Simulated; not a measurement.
# Stack of 1T-ZnBr2 under Hf2CO2 MXene, shifted by two thirds of the diagonal in a perpendicular field, part 2 of 4

Aim: how the stack of 1T-ZnBr2 under Hf2CO2 MXene, shifted by two thirds of the diagonal screens a field along its normal, and what the field does to its bands. A positive field points along +c.

Plane-wave DFT, PBE-D3(BJ), built-in PAW (the session's first sound run).

So far. Step 2 (Relaxation): The lattice constant a goes from 3.302 to 3.358 Å.

## Step 3: Single point, field 0, start network

A sawtooth potential applies the field, turning back in the middle of the vacuum. With the dipole correction the typed value is the field outside the slab. The induced dipole is small, so the SCF threshold is tight.

The cell differs from the one that the last finished run ended in (c 52.630 → 28.714 Å).

Input file input.yaml:

```yaml
crystal:
  lattice:
    - [3.3584448693, 0.0, 0.0]
    - [-1.6792224347, 2.908498574, 0.0]
    - [0.0, 0.0, 28.7137048262]
  atoms:
    - { symbol: Br, position: [0.6666666667, 0.3333333333, 0.3134391767] }
    - { symbol: Zn, position: [0.0, 0.0, 0.3704705547] }
    - { symbol: Br, position: [0.3333333333, 0.6666666667, 0.4272493731] }
    - { symbol: O, position: [0.0, 0.0, 0.5298367565] }
    - { symbol: Hf, position: [0.3333333333, 0.6666666667, 0.5606223747] }
    - { symbol: C, position: [0.6666666667, 0.3333333333, 0.6080807813] }
    - { symbol: Hf, position: [0.0, 0.0, 0.6555383029] }
    - { symbol: O, position: [0.3333333333, 0.6666666667, 0.6865608233] }
kpoints:
  mp_grid: { grid: [18, 18, 1] }
  band_path:
    path: [[0, 0, 0], [0.5, 0, 0], [0.33333333, 0.33333333, 0], [0, 0, 0]]
    npoints: 16
hamiltonian:
  xc: pbe
  dispersion: d3bj
scf:
  occupations: { method: fermi_dirac, width: 0.05 }
  convergence: { dr2_threshold: 1.0e-10 }
efield:
  axis: 3
  dipole_correction: true
  ramp_position: 0.97
  ramp_width: 0.06
  amplitude: 0
output:
  dos: { projected: true, e_range: [-6, 5] }
  bader: true
  write_potential: true
  write_density: true
  volumetric_format: npy
  elf: true
```

On the command line:

```console
> dft run input.yaml --threads 4 --pin off --max-ram 12288MiB --backend cpu --events-out ev --progress --plain --runs-dir out
```

Numbers of over 12 decimals in the logs are rounded to 6 here.

The program printed:

```text
[...]
Crystal: 8 atoms, lattice volume = 280.476 Å³
Basis set: ecut = 420 eV, 5531 PW (Γ)
Bands: 57, of which v1, the nominal top of the filled ones, is band 47 counted from 1 (46 counted from 0)
Symmetry: 6 space group operations
[...]
k-points: 37 of 324 (time reversal used)
[...]
SCF iter   1: F=—  HF=-41723.751834 eV  |F-HF|=—  |Δ(HF+E_count)|=         —  Δρ=3.04e-3  dr2=6.40e-2  ethr=1.77e-3  p=-0.010 e·Å  D=-6.25e-3 V/Å  ΔV_dip=0.18 eV  dr2_dipole=3.86e-4  V_vac-E_F(+/−)=5.02/4.84 eV  ⟨swp⟩=11.0  Hψ=10694  notcnv=0  defer=27
efield: sawtooth ramp at fractional position 0.9700 (set: `efield.ramp_position`, or a place that a band, a saddle search or an elastic batch's reference lends), width 0.0600; the density the first Hamiltonian is built on has a dipole p = -0.010 e·Å; the dipole correction subtracts the counter field D = -6.25e-3 V/Å, which shifts the + side's vacuum level by +0.18 eV against the − side's; the planar-averaged density in the ramp window peaks in size at 1.2e-5 e/Å³
[...]
SCF iter   2: F=—  HF=-41723.744200 eV  |F-HF|=—  |Δ(HF+E_count)|=   7.63e-3  Δρ=1.75e-3  dr2=9.79e-3  ethr=6.80e-5  p=-0.005 e·Å  D=-3.25e-3 V/Å  ΔV_dip=0.09 eV  dr2_dipole=5.05e-4  V_vac-E_F(+/−)=4.77/4.68 eV  ⟨swp⟩=2.5  Hψ=3646  notcnv=0  defer=106
[...]
SCF iter  13: F=-41723.742361 eV  HF=-41723.742361 eV  |F-HF|=1.38e-10  |Δ(HF+E_count)|=  5.09e-11  Δρ=1.16e-7  dr2=4.69e-11  ethr=1.00e-12  p=-0.011 e·Å  D=-7.24e-3 V/Å  ΔV_dip=0.21 eV  dr2_dipole=3.64e-12  V_vac-E_F(+/−)=4.66/4.45 eV  ⟨swp⟩=16.9  Hψ=8097  notcnv=0
SCF 1 converged in 13 iterations: F = -41723.742361 eV  dr2 = 4.69e-11
[...]
NSCF: frozen V_eff on 49 k-points
efield: sawtooth ramp at fractional position 0.9700 (kept from the solve that this one continues, or follows in the run), width 0.0600; the density the first Hamiltonian is built on has a dipole p = -0.011 e·Å; the dipole correction subtracts the counter field D = -7.24e-3 V/Å, which shifts the + side's vacuum level by +0.21 eV against the − side's; the planar-averaged density in the ramp window peaks in size at 4.0e-6 e/Å³
[...]
SCF converged after 13 iterations
Free energy (F): -41723.742361 eV
[...]
Internal energy: -41723.742361 eV  (E = F + TS)
E sigma→0 (E₀):  -41723.742361 eV
Entropy (-TS):   -0.000000 eV (-0.000 meV/atom)
Fermi energy:    3.141972 eV
Dipole field:    D = -0.007241 V/Å  (p = -0.011223 e·Å, saw-weighted, corrected)
Work function:   Φ+ = 4.6626 eV   Φ− = 4.4547 eV
Levels:          The Fermi level and band energies are counted from a zero that moves with the ramp; work functions are not
[...]
--- Band table (eV; the first three rows and the last of 37) ---
  k-point 0: bands = [... 43 lower, 1.8242, 1.8242, 2.5879, 2.5879, 4.6992, 4.6992, 5.1471, 5.2735, ... 6 higher]
  k-point 1: bands = [... 43 lower, 1.6271, 1.8018, 2.3081, 2.4638, 4.7441, 4.8543, 5.1761, 5.3974, ... 6 higher]
  k-point 2: bands = [... 43 lower, 1.5870, 1.7340, 1.7713, 2.1848, 4.6240, 5.2134, 5.3830, 5.6617, ... 6 higher]
  k-point 36: bands = [... 43 lower, 0.0163, 0.3641, 0.4358, 0.4450, 5.0534, 5.2052, 5.8393, 5.8965, ... 6 higher]
--- Bader charges: 8 sites ---
  site symbol  charge [e]  shift [e]
     0     Br     -0.4855     0.0005
     1     Zn      0.9706     0.0010
     2     Br     -0.4828     0.0005
     3      O     -1.3066     0.0023
     4     Hf      2.3349     0.0022
     5      C     -2.0625     0.0003
     6     Hf      2.3366     0.0021
     7      O     -1.3047     0.0023
  estimated error of the sums over rays = 7.2e-4 e
```

It took 50 s on 4 threads of Arm Neoverse V1, shared host; peak memory 1.1 GiB; 3.3 min of CPU time.

Reading the cycles: dr2 is the Hartree energy of the density residual (eV), the measure of convergence; HF is the Harris–Foulkes estimate of the energy, which meets the free energy F at convergence.

Numbers from this step:

```yaml
dipole_along_the_normal: -0.01122 e·Å
gap_along_the_path: 1.170 eV
smallest_direct_gap_along_the_path: 2.111 eV
step_between_the_vacuum_levels: 0.2079 eV
ionisation_energy_upper_face: 5.217 eV
electron_affinity_upper_face: 4.046 eV
ionisation_energy_lower_face: 5.009 eV
gap_the_smaller_of_path_and_mesh: 1.170 eV
```

Running mean over a fixed 2.5 Å (it still follows the layers) of the planar mean; the ramp of the sawtooth is left out. Electron's electrostatic potential energy less the Fermi level against z:

z (Å), electron's electrostatic potential energy less the Fermi level (eV) and a bar from the least value:
```
        4       4.45 ##############################
        5       4.45 ##############################
        6       4.43 #############################
        7       3.79 ############################
        8      -1.84 ################
        9      -6.00 #######
       10      -8.24 ##
       11      -7.38 ####
       12      -7.22 #####
       13      -3.44 #############
       14       0.19 ####################
       15      -4.93 #########
       16      -9.33 
       17      -8.62 ##
       18      -8.76 #
       19      -9.10 
       20      -4.29 ###########
       21       2.33 #########################
       22       4.57 ##############################
       23       4.66 ##############################
       24       4.66 ##############################
       25       4.66 ##############################
```

The density of states has structure finer than the step of the table below, so its rows give means over 0.25 eV, whole bins alone (the curve runs from -6 to 2.6 eV). Peaks (eV: height): -5.920: 8.50, -5.170: 8.51, -4.760: 15.3, -4.680: 16.4, -4.430: 21.0, -4.290: 18.7, -2.830: 13.6.

Table of density of states by energy, zero at the Fermi level of the run, which the smearing sets inside the gap; means over each step:

```
energy (eV)  density of states (states/eV a cell)
      -5.75                                  3.86
      -5.50                                  6.35
      -5.25                                  5.57
      -5.00                                  7.82
      -4.75                                  12.4
      -4.50                                  7.98
      -4.25                                  9.23
      -4.00                                  1.77
      -3.75                                  2.39
      -3.50                                  2.40
      -3.25                                  5.37
      -3.00                                  4.23
      -2.75                                  7.32
      -2.50                                  4.65
      -2.25                                  4.66
      -2.00                                  6.22
      -1.75                                  5.62
      -1.50                                  3.02
      -1.25                                  1.47
      -1.00                                 0.436
      -0.75                                 0.302
      -0.50                                0.0310
      -0.25                                     0
       0.00                                     0
       0.25                                     0
       0.50                                0.0123
       0.75                                  1.08
       1.00                                  1.57
       1.25                                  2.44
       1.50                                  2.59
       1.75                                  1.93
       2.00                                  2.15
       2.25                                  2.12
```

Projected DOS per atom over height of the atomic layer and energy from the Fermi level. Layers: Br Zn Br O Hf C Hf O from below.

Values in states/eV, 22 rows by 8 columns, each cell a mean:
```
0.21 0.57 0.20 0.09 0.53 0.13 0.48 0.08
0.25 0.87 0.24 0.04 0.29 0.05 0.27 0.04
0.12 0.45 0.12 0.08 0.59 0.07 0.56 0.08
0.01 0.05 0.01 0.16 0.92 0.13 0.89 0.16
0.00 0.01 0.00 0.14 0.47 0.05 0.46 0.15
0.00 0.00 0.00 0.01 0.03 0.00 0.03 0.01
0.00 0.00 0.00 0.00 0.00 0.00 0.00 0.00
0.00 0.00 0.00 0.00 0.00 0.00 0.00 0.00
0.00 0.00 0.00 0.02 0.02 0.14 0.02 0.03
0.00 0.00 0.01 0.09 0.08 0.36 0.08 0.09
0.46 0.03 0.40 0.32 0.22 1.01 0.22 0.32
0.94 0.07 0.91 0.46 0.53 2.16 0.52 0.47
1.05 0.10 1.07 0.28 0.36 1.21 0.35 0.25
1.40 0.21 1.52 0.59 0.46 1.31 0.48 0.51
1.53 0.22 1.43 0.28 0.29 0.71 0.28 0.32
1.27 0.15 1.25 0.06 0.08 0.15 0.06 0.07
0.97 0.05 0.92 0.13 0.03 0.03 0.01 0.06
1.20 0.10 0.95 1.88 0.37 0.39 0.43 2.27
1.23 0.10 1.32 2.31 0.66 0.47 0.80 2.77
0.44 0.08 0.45 2.45 0.84 0.33 0.84 2.25
0.41 0.09 0.43 1.86 0.77 0.25 0.71 1.66
0.57 0.11 0.57 1.10 0.61 0.40 0.56 0.93
```
Columns: height of the atomic layer (Å) from 9 to 19.7 (not evenly spaced); rows upwards: energy from the Fermi level (eV) from -5.96 to 2.59.

The electronic bands at the labelled points (eV, zero at the Fermi level of the run, which the smearing sets inside the gap):

```
  point  band 44  band 45  band 46  band 47  band 48  band 49  band 50  band 51
      Γ    -1.32    -1.32    -0.55    -0.55     1.56     1.56     2.01     2.13
halfway    -2.49    -1.71    -1.61    -1.48     1.03     2.78     2.89     2.96
      M    -2.85    -2.05    -1.84    -1.79     0.62     1.39     3.09     3.65
halfway    -2.95    -2.86    -2.47    -2.09     1.35     1.88     3.07     3.09
      K    -3.13    -2.78    -2.71    -2.70     1.91     2.06     2.70     2.75
halfway    -2.64    -2.37    -2.18    -1.53     1.38     2.57     2.90     3.41
      Γ    -1.32    -1.32    -0.55    -0.55     1.56     1.56     2.01     2.13
```

ELF in the ca plane at fractional y = 0.000, with atoms of Zn and O and Hf within 0.2 Å of it. It is the smooth field of the valence electrons, not physical close to the nuclei.

Ten even steps from '0' (0.00) to '9' (0.85), each cell a mean:
```
00001110001111000169879731112799961000000000
01234311111234310038997411332478620000000000
25788631112578751014542112564222123320000000
57999862114899984000111222687411366531000000
58999963125899984000001222688522477531000000
46899852113789873002321112576311245421000000
13566421112356530026875211453245311110000000
00112211001121100059989621221699840000000000
00000110001110000169748831112899961000000000
```
Columns run along c (16.0 Å, from fractional 0.27 to 0.82 of the cell), rows up along a (3.4 Å). Atoms in or near the plane, at fractional coordinates: Zn at (0.37, 0.00), O at (0.53, 0.00), Hf at (0.66, 0.00).

Electrostatic potential energy in the ca plane at fractional y = 0.000, with atoms of Zn and O and Hf within 0.2 Å of it. With pseudopotentials it is smooth inside the atoms' cores, unlike the true potential.

Ten even steps from '0' (-38 eV) to '9' (8 eV), each cell a mean:
```
99999851003799999997102899986100037899999999
99999874236899999999757888987411268999999999
99988888778888999999987778898765689999999999
99887889999887899999886567889888889999999999
99877889999877899999876567889988899999999999
99988888888888899999987667898877789999999999
99999886557889999999878888998643478999999999
99999862014899999998314889986200047899999999
99999840002799999996001799985101026899999999
```
Columns run along c (16.0 Å, from fractional 0.27 to 0.82 of the cell; values clipped at the 3rd and 97th percentile), rows up along a (3.4 Å). Atoms in or near the plane, at fractional coordinates: Zn at (0.37, 0.00), O at (0.53, 0.00), Hf at (0.66, 0.00).

Valence density in the ca plane at fractional y = 0.000, with atoms of Zn and O and Hf within 0.2 Å of it. It is the smooth field of the valence electrons, not physical close to the nuclei.

Ten steps, logarithmic in the rise over the least value, from '0' (0 e/Å³) to '9' (31 e/Å³), each cell a mean:
```
00000000000148841000000025653100025897410000
00000000001123321100000013332100113565200000
00000000111111111111000001111111111222100000
00000001122110011221100000012211111111110000
00000001122110011222100000012221111111110000
00000001111110011111100000111111111111110000
00000000111112211111000012221111112443100000
00000000000136631000000024542100014786310000
00000000000159952000000035653100026998410000
```
Columns run along c (16.0 Å, from fractional 0.20 to 0.76 of the cell), rows up along a (3.4 Å). Atoms in or near the plane, at fractional coordinates: Zn at (0.37, 0.00), O at (0.53, 0.00), Hf at (0.66, 0.00).

The gap is 1.17 eV, with the valence edge 5.22 eV and the conduction edge 4.05 eV under the upper vacuum level. Spin-orbit coupling, left out in this run, matters for the bands of elements this heavy.

## Step 4: Atoms held, field 0.1 V/Å

Edit input.yaml of step 3 so:

```diff
@@ -28,8 +28,6 @@
   dipole_correction: true
-  ramp_position: 0.97
-  ramp_width: 0.06
-  amplitude: 0
+  ramp_position: 0.9498
+  ramp_width: 0.0885
+  amplitude: 0.1
 output:
-  dos: { projected: true, e_range: [-6, 5] }
-  bader: true
   write_potential: true
@@ -37,2 +35 @@
   volumetric_format: npy
-  elf: true
```

The program printed:

```text
[...]
Crystal: 8 atoms, lattice volume = 280.476 Å³
Basis set: ecut = 420 eV, 5531 PW (Γ)
Bands: 57, of which v1, the nominal top of the filled ones, is band 47 counted from 1 (46 counted from 0)
Symmetry: 6 space group operations
[...]
k-points: 37 of 324 (time reversal used)
[...]
k-point 0: bands = [... 43 lower, 1.7419, 1.7419, 2.6639, 2.6639, 4.7750, 4.7750, 5.1774, 5.2277, ... 6 higher]
  k-point 1: bands = [... 43 lower, 1.6024, 1.7196, 2.3840, 2.5397, 4.8192, 4.9301, 5.2514, 5.3076, ... 6 higher]
  k-point 2: bands = [... 43 lower, 1.6521, 1.6603, 1.8461, 2.2606, 4.6991, 5.2891, 5.4519, 5.5836, ... 6 higher]
  k-point 36: bands = [... 43 lower, -0.0747, 0.4400, 0.5036, 0.5287, 5.1237, 5.1290, 5.8918, 5.9899, ... 6 higher]
[key lines of the parts left out:]
SCF converged after 22 iterations
Free energy (F): -41723.744079 eV
Fermi energy:    3.216098 eV
Dipole field:    D = 0.029402 V/Å  (p = 0.045574 e·Å, saw-weighted, corrected)
```

Elapsed: 48 s, on 4 threads; peak memory 1.1 GiB; 3.1 min of CPU time.

The dipole is 0.0456 e·Å, 0.0568 e·Å from its value without field, and the gap 1.166 eV.

## Step 5: Atoms held, field -0.1 V/Å

Edit input.yaml of step 4 so:

```diff
@@ -30,3 +30,3 @@
   ramp_width: 0.0885
-  amplitude: 0.1
+  amplitude: -0.1
 output:
```

The program printed:

```text
[...]
Crystal: 8 atoms, lattice volume = 280.476 Å³
Basis set: ecut = 420 eV, 5531 PW (Γ)
Bands: 57, of which v1, the nominal top of the filled ones, is band 47 counted from 1 (46 counted from 0)
Symmetry: 6 space group operations
[...]
k-points: 37 of 324 (time reversal used)
[...]
k-point 0: bands = [... 43 lower, 1.9107, 1.9107, 2.5138, 2.5138, 4.6253, 4.6253, 5.0740, 5.3599, ... 6 higher]
  k-point 1: bands = [... 43 lower, 1.7063, 1.8879, 2.2341, 2.3898, 4.6705, 4.7804, 5.1022, 5.4834, ... 6 higher]
  k-point 2: bands = [... 43 lower, 1.5172, 1.6988, 1.8193, 2.1111, 4.5504, 5.1394, 5.3104, 5.7388, ... 6 higher]
  k-point 36: bands = [... 43 lower, 0.1095, 0.2901, 0.3647, 0.3703, 4.9795, 5.2882, 5.7879, 5.8051, ... 6 higher]
[key lines of the parts left out:]
SCF converged after 21 iterations
Free energy (F): -41723.746324 eV
Fermi energy:    3.069107 eV
Dipole field:    D = -0.043885 V/Å  (p = -0.068022 e·Å, saw-weighted, corrected)
```

Run time: 46 s. Hardware: 4 threads; peak memory 1.1 GiB; 3 min of CPU time.

The dipole is -0.0680 e·Å, -0.0568 e·Å from its value without field, and the gap 1.173 eV.

## Step 6: Atoms held, field 0.5 V/Å

Edit input.yaml of step 5 so:

```diff
@@ -28,5 +28,5 @@
   dipole_correction: true
-  ramp_position: 0.9498
-  ramp_width: 0.0885
-  amplitude: -0.1
+  ramp_position: 0.8929
+  ramp_width: 0.2023
+  amplitude: 0.5
 output:
```

The program printed:

```text
[...]
Crystal: 8 atoms, lattice volume = 280.476 Å³
Basis set: ecut = 420 eV, 5531 PW (Γ)
Bands: 57, of which v1, the nominal top of the filled ones, is band 47 counted from 1 (46 counted from 0)
Symmetry: 6 space group operations
[...]
k-points: 37 of 324 (time reversal used)
[...]
k-point 0: bands = [... 43 lower, 1.4245, 1.7894, 2.9553, 2.9553, 4.7047, 5.0645, 5.0645, 5.5107, ... 6 higher]
  k-point 1: bands = [... 43 lower, 1.4005, 1.8653, 2.6751, 2.8311, 4.8141, 5.1134, 5.2196, 5.5428, ... 6 higher]
  k-point 2: bands = [... 43 lower, 1.3299, 1.9462, 2.1350, 2.5518, 4.9660, 5.0933, 5.5784, 5.7443, ... 6 higher]
  k-point 36: bands = [... 43 lower, -0.3585, 0.7310, 0.7653, 0.8572, 4.7863, 5.4177, 6.0773, 6.3507, ... 6 higher]
[key lines of the parts left out:]
SCF converged after 23 iterations
Free energy (F): -41723.807786 eV
Fermi energy:    3.458888 eV
Dipole field:    D = 0.176189 V/Å  (p = 0.273094 e·Å, saw-weighted, corrected)
```

Elapsed: 54 s, on 4 threads; peak memory 1.1 GiB; 3.5 min of CPU time.

The dipole is 0.273 e·Å, 0.284 e·Å from its value without field, and the gap 1.051 eV.

## Step 7: Atoms held, field -0.3 V/Å

Edit input.yaml of step 6 so:

```diff
@@ -28,6 +28,8 @@
   dipole_correction: true
-  ramp_position: 0.8929
-  ramp_width: 0.2023
-  amplitude: 0.5
+  ramp_position: 0.9473
+  ramp_width: 0.0935
+  amplitude: -0.3
 output:
+  dos: { projected: true, e_range: [-6, 5] }
+  bader: true
   write_potential: true
@@ -35 +37,2 @@
   volumetric_format: npy
+  elf: true
```

The program printed:

```text
[...]
Crystal: 8 atoms, lattice volume = 280.476 Å³
Basis set: ecut = 420 eV, 5531 PW (Γ)
Bands: 57, of which v1, the nominal top of the filled ones, is band 47 counted from 1 (46 counted from 0)
Symmetry: 6 space group operations
[...]
k-points: 37 of 324 (time reversal used)
[...]
--- Bader charges: 8 sites ---
  site symbol  charge [e]  shift [e]
     0     Br     -0.4747     0.0005
     1     Zn      0.9706     0.0010
     2     Br     -0.4901     0.0005
     3      O     -1.3008     0.0023
     4     Hf      2.3384     0.0022
     5      C     -2.0625     0.0003
     6     Hf      2.3327     0.0021
     7      O     -1.3135     0.0023
  estimated error of the sums over rays = 7.4e-4 e
[key lines of the parts left out:]
SCF converged after 20 iterations
Free energy (F): -41723.771291 eV
Fermi energy:    2.918683 eV
Dipole field:    D = -0.117203 V/Å  (p = -0.181665 e·Å, saw-weighted, corrected)
```

Wall time 60 s (4 threads); peak memory 1.1 GiB; 3.9 min of CPU time.

The dipole is -0.182 e·Å, -0.170 e·Å from its value without field, and the gap 1.176 eV.

[end of part 2 of 4]

[Logs are printed without paths, hosts, clocks, repeated set-up lines and the standing remarks that a program may print on its own settings, such as how far it seeks lower states.]

[Hosts, paths, dates, database ids (printed as entryN), source tags and the programs' standing remarks are cut or masked in the printed files.]

[Maps of the electrostatic potential energy from the program leave out the sawtooth potential of an applied field or a dipole correction, so their vacuum need not be flat; planar profiles and work functions include it.]

[The density of states shown here was stored with 400 of the rows of the run's finer table, so its peaks can read low, often by over a quarter, or be missed, and its means over a window can be off by a tenth or more.]
